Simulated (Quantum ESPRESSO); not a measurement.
**Grüneisen parameters and expansion of PN (hypothetical, Fm-3m)**

Wanted: mode Grüneisen parameters of PN (hypothetical) and a free-energy fit over volumes. The crystal structure is hypothetical: it was made by swapping elements on a known structure type.

Calculated with Quantum ESPRESSO 7.5; DFT PBE, scalar-relativistic, plane waves, GBRV ultrasoft pseudopotentials.

## Step 1: The structure

The structure is trigonal, space group R-3m (No. 166). Conventional cell: a = 3.070 Å, b = 3.070 Å, c = 8.266 Å, α = 90.00°, β = 90.00°, γ = 120.00°. P has 6 N at 2.25 Å nearest. Nearest to N lie 6 P at 2.25 Å. Farther neighbours and most contacts between anions are not listed.

As a file:

```cif
data_structure
_symmetry_space_group_name_H-M 'P 1'
_symmetry_Int_Tables_number 1
_cell_length_a 3.2763
_cell_length_b 3.2763
_cell_length_c 3.2763
_cell_angle_alpha 55.885
_cell_angle_beta 55.885
_cell_angle_gamma 55.884
_cell_volume 22.49
loop_
_atom_site_label
_atom_site_type_symbol
_atom_site_fract_x
_atom_site_fract_y
_atom_site_fract_z
_atom_site_occupancy
P1 P 0.50000 0.50000 0.50000 1
N2 N 0.00000 0.00000 0.00000 1
```

## Step 2: Probe on a coarse mesh

Before spending time, one coarse run tells the gap and the pressure of the starting cell.

The input, probe.in:

```
 &control
    calculation='scf',
    prefix='x',
    outdir='./tmp',
    pseudo_dir='./pseudo',
    tprnfor=.true.,
    tstress=.true.,
    verbosity='high',
 /
 &system
    ibrav=0,
    nat=2,
    ntyp=2,
    ecutwfc=45.0,
    ecutrho=270.0,
    occupations='smearing',
    smearing='gaussian',
    degauss=0.01,
 /
 &electrons
    conv_thr=1.0d-07,
    mixing_beta=0.7,
    electron_maxstep=100,
 /
ATOMIC_SPECIES
 P      30.9738  P.upf
 N      14.0070  N.upf
CELL_PARAMETERS angstrom
     1.535200000    0.886350000    2.755270000
    -1.535200000    0.886350000    2.755270000
     0.000000000   -1.772700000    2.755270000
ATOMIC_POSITIONS crystal
 P      0.500000000   0.500000000   0.500000000
 N      0.000000000   0.000000000   0.000000000
K_POINTS automatic
 9 9 9 0 0 0
```

Run with:

```sh
$ OMP_NUM_THREADS=1 mpirun -n 8 pw.x -nk 8 -in probe.in > probe.out
```

Output:

```text
Program PWSCF v.7.5

     This program is part of the open-source Quantum ESPRESSO suite
     for quantum simulation of materials; please cite
         "P. Giannozzi et al., J. Phys.:Condens. Matter 21 395502 (2009);
         "P. Giannozzi et al., J. Phys.:Condens. Matter 29 465901 (2017);
         "P. Giannozzi et al., J. Chem. Phys. 152 154105 (2020);
     in publications or presentations arising from this work. More details at

     Message from routine setup:
     using ibrav=0 with symmetry is DISCOURAGED, use correct ibrav instead

     G-vector sticks info
     --------------------
     sticks:   dense  smooth     PW     G-vecs:    dense   smooth      PW
     Sum         687     455    155                11379     6209    1225

     Using Slab Decomposition

     bravais-lattice index     =            0
     lattice parameter (alat)  =       6.1913  a.u.
     unit-cell volume          =     151.8037 (a.u.)^3
     number of atoms/cell      =            2
     number of atomic types    =            2
     number of electrons       =        10.00
     number of Kohn-Sham states=            9
     kinetic-energy cutoff     =      45.0000  Ry
     charge density cutoff     =     270.0000  Ry
     scf convergence threshold =      1.0E-07
     mixing beta               =       0.7000
     number of iterations used =            8  plain     mixing
     Exchange-correlation= SLA  PW   PBE  PBE
                           (   1   4   3   4   0   0   0)

     celldm(1)=   6.191260  celldm(2)=   0.000000  celldm(3)=   0.000000
     celldm(4)=   0.000000  celldm(5)=   0.000000  celldm(6)=   0.000000

     crystal axes: (cart. coord. in units of alat)
               a(1) = (   0.468581   0.270536   0.840977 )
               a(2) = (  -0.468581   0.270536   0.840977 )
               a(3) = (   0.000000  -0.541072   0.840977 )

     reciprocal axes: (cart. coord. in units 2 pi/alat)
               b(1) = (  1.067051  0.616061  0.396364 )
               b(2) = ( -1.067051  0.616061  0.396364 )
               b(3) = ( -0.000000 -1.232122  0.396364 )

     PseudoPot. # 1 for P  read from file:
     ./pseudo/P.upf
     Pseudo is Ultrasoft + core correction, Zval =  5.0
     Using radial grid of  903 points,  6 beta functions with:
                l(1) =   0
                l(2) =   0
                l(3) =   1
                l(4) =   1
                l(5) =   2
                l(6) =   2
     Q(r) pseudized with  8 coefficients,  rinner =    1.300   1.300   1.300
                                                       1.300   1.300

     PseudoPot. # 2 for N  read from file:
     ./pseudo/N.upf
     Pseudo is Ultrasoft + core correction, Zval =  5.0
     Using radial grid of  729 points,  4 beta functions with:
                l(1) =   0
                l(2) =   0
                l(3) =   1
                l(4) =   1
     Q(r) pseudized with  8 coefficients,  rinner =    0.900   0.900   0.900

     atomic species   valence    mass     pseudopotential
     P                 5.00    30.97380     P ( 1.00)
     N                 5.00    14.00700     N ( 1.00)

      4 Sym. Ops., with inversion, found

                                    s                        frac. trans.

      isym =  1     identity

 cryst.   s( 1) = (     1          0          0      )
                  (     0          1          0      )
                  (     0          0          1      )

 cart.    s( 1) = (  1.0000000  0.0000000  0.0000000 )
                  ( -0.0000000  1.0000000  0.0000000 )
                  ( -0.0000000  0.0000000  1.0000000 )

      isym =  2     180 deg rotation - cart. axis [1,0,0]

 cryst.   s( 2) = (     0         -1          0      )
                  (    -1          0          0      )
                  (     0          0         -1      )

 cart.    s( 2) = (  1.0000000 -0.0000000 -0.0000000 )
                  ( -0.0000000 -1.0000000 -0.0000000 )
                  (  0.0000000 -0.0000000 -1.0000000 )

      isym =  3     inversion

 cryst.   s( 3) = (    -1          0          0      )
                  (     0         -1          0      )
                  (     0          0         -1      )

 cart.    s( 3) = ( -1.0000000 -0.0000000 -0.0000000 )
                  (  0.0000000 -1.0000000 -0.0000000 )
                  (  0.0000000 -0.0000000 -1.0000000 )

      isym =  4     inv. 180 deg rotation - cart. axis [1,0,0]

 cryst.   s( 4) = (     0          1          0      )
                  (     1          0          0      )
                  (     0          0          1      )

 cart.    s( 4) = ( -1.0000000  0.0000000  0.0000000 )
                  (  0.0000000  1.0000000  0.0000000 )
                  ( -0.0000000  0.0000000  1.0000000 )

   Cartesian axes

     site n.     atom                  positions (alat units)
         1        P      tau(   1) = (   0.0000000   0.0000000   1.2614652  )
         2        N      tau(   2) = (   0.0000000   0.0000000   0.0000000  )

   Crystallographic axes

     site n.     atom                  positions (cryst. coord.)
         1        P      tau(   1) = (  0.5000000  0.5000000  0.5000000  )
         2        N      tau(   2) = (  0.0000000  0.0000000  0.0000000  )

     number of k points=   205  Gaussian smearing, width (Ry)=  0.0100
                       cart. coord. in units 2pi/alat
        k(    1) = (   0.0000000   0.0000000   0.0000000), wk =   0.0027435
        k(    2) = (  -0.0000000  -0.1369024   0.0440405), wk =   0.0054870
        k(    3) = (  -0.0000000  -0.2738048   0.0880810), wk =   0.0054870
        k(    4) = (  -0.0000000  -0.4107073   0.1321215), wk =   0.0054870
        k(    5) = (  -0.0000000  -0.5476097   0.1761620), wk =   0.0054870
        k(    6) = (  -0.1185612   0.0684512   0.0440405), wk =   0.0109739
        k(    7) = (  -0.1185612  -0.0684512   0.0880810), wk =   0.0109739
        k(    8) = (  -0.1185612  -0.2053536   0.1321215), wk =   0.0109739
        k(    9) = (  -0.1185612  -0.3422561   0.1761620), wk =   0.0109739
        k(   10) = (  -0.1185612  -0.4791585   0.2202025), wk =   0.0109739
        k(   11) = (  -0.1185612   0.6160609  -0.1321215), wk =   0.0109739
        k(   12) = (  -0.1185612   0.4791585  -0.0880810), wk =   0.0109739
        k(   13) = (  -0.1185612   0.3422561  -0.0440405), wk =   0.0109739
        k(   14) = (  -0.1185612   0.2053536  -0.0000000), wk =   0.0109739
        k(   15) = (  -0.2371225   0.1369024   0.0880810), wk =   0.0109739
        k(   16) = (  -0.2371225   0.0000000   0.1321215), wk =   0.0109739
[...]
cryst. coord.
[...]
k =-0.1186 0.7530 0.2202 (   766 PWs)   bands (ev):

[...]
k =-0.1186 0.6161 0.2642 (   773 PWs)   bands (ev):

[...]
k = 0.8299-0.0685-0.0440 (   777 PWs)   bands (ev):

[...]
k = 0.8299-0.2054-0.0000 (   774 PWs)   bands (ev):

[...]
k = 0.8299 0.4792-0.2202 (   768 PWs)   bands (ev):

[...]
k = 0.8299 0.3423-0.1762 (   766 PWs)   bands (ev):

[...]
k = 0.8299 0.2054-0.1321 (   766 PWs)   bands (ev):

[...]
k = 0.8299 0.0685-0.0881 (   773 PWs)   bands (ev):

[...]
k = 0.7114-0.0000-0.0000 (   768 PWs)   bands (ev):

[...]
k = 0.7114-0.1369 0.0440 (   771 PWs)   bands (ev):

[...]
k = 0.7114-0.2738 0.0881 (   772 PWs)   bands (ev):

[...]
k = 0.7114-0.4107 0.1321 (   769 PWs)   bands (ev):

[...]
k = 0.7114-0.5476 0.1762 (   766 PWs)   bands (ev):

[...]
k = 0.0000 0.4107 0.3964 (   774 PWs)   bands (ev):

[...]
k = 0.0000 0.2738 0.4404 (   759 PWs)   bands (ev):

[...]
k = 0.0000 0.1369 0.4844 (   770 PWs)   bands (ev):

[...]
k = 0.0000 0.0000 0.5285 (   783 PWs)   bands (ev):

[...]
k = 0.0000 1.0952 0.1762 (   777 PWs)   bands (ev):

[...]
k = 0.0000 0.9583 0.2202 (   768 PWs)   bands (ev):

[...]
occupation numbers
[...]
k = 0.0000 0.8214 0.2642 (   759 PWs)   bands (ev):

[...]
occupation numbers
[...]
k = 0.0000 0.6845 0.3083 (   765 PWs)   bands (ev):

[...]
occupation numbers
[...]
k = 0.9485-0.0000-0.0000 (   778 PWs)   bands (ev):

[...]
occupation numbers
[...]
k = 0.9485-0.1369 0.0440 (   768 PWs)   bands (ev):

    -4.5899   0.5964   2.5259   4.2854   6.6722  14.4931  14.8128  15.9685
    16.7885

     occupation numbers
     1.0000   1.0000   1.0000   1.0000   1.0000   0.0000   0.0000   0.0000
     0.0000

          k = 0.9485-0.2738 0.0881 (   764 PWs)   bands (ev):

    -4.9162  -0.6592   3.9035   4.8360   8.3097  13.2240  15.1043  15.3034
    17.7662

     occupation numbers
     1.0000   1.0000   1.0000   1.0000   1.0000   0.0000   0.0000   0.0000
     0.0000

          k = 0.9485-0.4107 0.1321 (   773 PWs)   bands (ev):

    -5.1629  -1.7687   5.2420   6.3721   9.7493  11.8148  13.9001  14.8275
    19.8295

     occupation numbers
     1.0000   1.0000   1.0000   1.0000   1.0000   0.0000   0.0000   0.0000
     0.0000

          k = 0.9485-0.5476 0.1762 (   777 PWs)   bands (ev):

    -5.2616  -2.4152   6.5243   7.6151  10.1897  11.8381  12.3133  13.9772
    20.3519

     occupation numbers
     1.0000   1.0000   1.0000   1.0000   0.8224   0.0000   0.0000   0.0000
     0.0000

     the Fermi energy is    10.2786 ev

!    total energy              =     -35.48195455 Ry
     estimated scf accuracy    <       0.00000007 Ry
     smearing contrib. (-TS)   =      -0.00025453 Ry
     internal energy E=F+TS    =     -35.48170002 Ry

     The total energy is F=E-TS. E is the sum of the following terms:
     one-electron contribution =       5.16858759 Ry
     hartree contribution      =       3.90308982 Ry
     xc contribution           =     -11.02436864 Ry
     ewald contribution        =     -33.52900879 Ry

     convergence has been achieved in   7 iterations

     Forces acting on atoms (cartesian axes, Ry/au):

     atom    1 type  1   force =     0.00000000    0.00000000    0.00000000
     atom    2 type  2   force =     0.00000000    0.00000000    0.00000000
     The non-local contrib.  to forces
     atom    1 type  1   force =     0.00000000    0.00000000    0.00000000
     atom    2 type  2   force =    -0.00000000   -0.00000000   -0.00000000
     The ionic contribution  to forces
     atom    1 type  1   force =     0.00000000    0.00000000    0.00000000
     atom    2 type  2   force =     0.00000000    0.00000000   -0.00000000
     The local contribution  to forces
     atom    1 type  1   force =     0.00000000    0.00000000   -0.00000000
     atom    2 type  2   force =     0.00000000   -0.00000000    0.00000000
     The core correction contribution to forces
     atom    1 type  1   force =    -0.00000000    0.00000000   -0.00000000
     atom    2 type  2   force =     0.00000000   -0.00000000    0.00000000
     The Hubbard contrib.    to forces
     atom    1 type  1   force =     0.00000000    0.00000000    0.00000000
     atom    2 type  2   force =     0.00000000    0.00000000    0.00000000
     The SCF correction term to forces
     atom    1 type  1   force =    -0.00000000   -0.00000000   -0.00000000
     atom    2 type  2   force =    -0.00000000   -0.00000000   -0.00000000

     Total force =     0.000000     Total SCF correction =     0.000000

     Computing stress (Cartesian axis) and pressure

          total   stress  (Ry/bohr**3)                   (kbar)     P=     -143.97
  -0.00065269   0.00000000   0.00000000          -96.01        0.00        0.00
   0.00000000  -0.00065271   0.00000000            0.00      -96.02        0.00
   0.00000000   0.00000000  -0.00163074            0.00        0.00     -239.89

     kinetic stress (kbar)   9791.20      0.00     -0.00
                                0.00   9791.19      0.00
                                0.00      0.00   9518.44

     local   stress (kbar)  -2091.62      0.00      0.00
                                0.00  -2091.60      0.02
                                0.00      0.02  -2719.52

     nonloc. stress (kbar)   4793.94      0.00      0.00
                               -0.00   4793.95     -0.00
                               -0.00     -0.00   4739.04

     hartree stress (kbar)   1225.75     -0.00      0.00
                               -0.00   1225.75     -0.00
                                0.00     -0.00   1330.78

     exc-cor stress (kbar)    -55.13     -0.00      0.00
                               -0.00    -55.13     -0.00
                                0.00     -0.00    -50.55

     corecor stress (kbar)  -2697.40      0.00      0.00
                                0.00  -2697.40     -0.00
                                0.00     -0.00  -2692.36

     ewald   stress (kbar) -11062.75      0.00      0.00
                                0.00 -11062.76     -0.02
                                0.00     -0.02 -10365.72

     hubbard stress (kbar)      0.00      0.00      0.00
                                0.00      0.00      0.00
                                0.00      0.00      0.00

     DFT-D   stress (kbar)      0.00      0.00      0.00
[...]
XDM     stress (kbar)      0.00      0.00      0.00
[...]
dft-nl  stress (kbar)      0.00      0.00      0.00
                                0.00      0.00      0.00
                                0.00      0.00      0.00

     TS-vdW  stress (kbar)      0.00      0.00      0.00
                                0.00      0.00      0.00
                                0.00      0.00      0.00

     MDB     stress (kbar)      0.00      0.00      0.00
                                0.00      0.00      0.00
                                0.00      0.00      0.00

     3D-RISM stress (kbar)      0.00      0.00      0.00
                                0.00      0.00      0.00
                                0.00      0.00      0.00

     Writing all to output data dir ./tmp/x.save/ :
     XML data file, charge density, pseudopotentials, collected wavefunctions

   JOB DONE.
```

Elapsed: 7.3 s, on 8 MPI ranks of Intel Xeon at 2.70GHz, shared host; 55 s of CPU time.

Numbers from this step:

```yaml
volume_per_atom: 11.25 Å³
pressure: -14.40 GPa
gap_on_the_k_mesh: 0 eV
```

The start is under -14 GPa at this level and looks like a metal on this mesh.

(Continued in part 2 of 6.)

[Logs are printed without paths, hosts, clocks, repeated set-up lines and the standing remarks that a program may print on its own settings, such as how far it seeks lower states.]

[Hosts, paths, dates, database ids (printed as entryN), source tags and the programs' standing remarks are cut or masked in the printed files.]

[A step with changed settings may run another functional than the one named; its input shows which.]

[Of the runs on displaced cells, only some may be shown.]
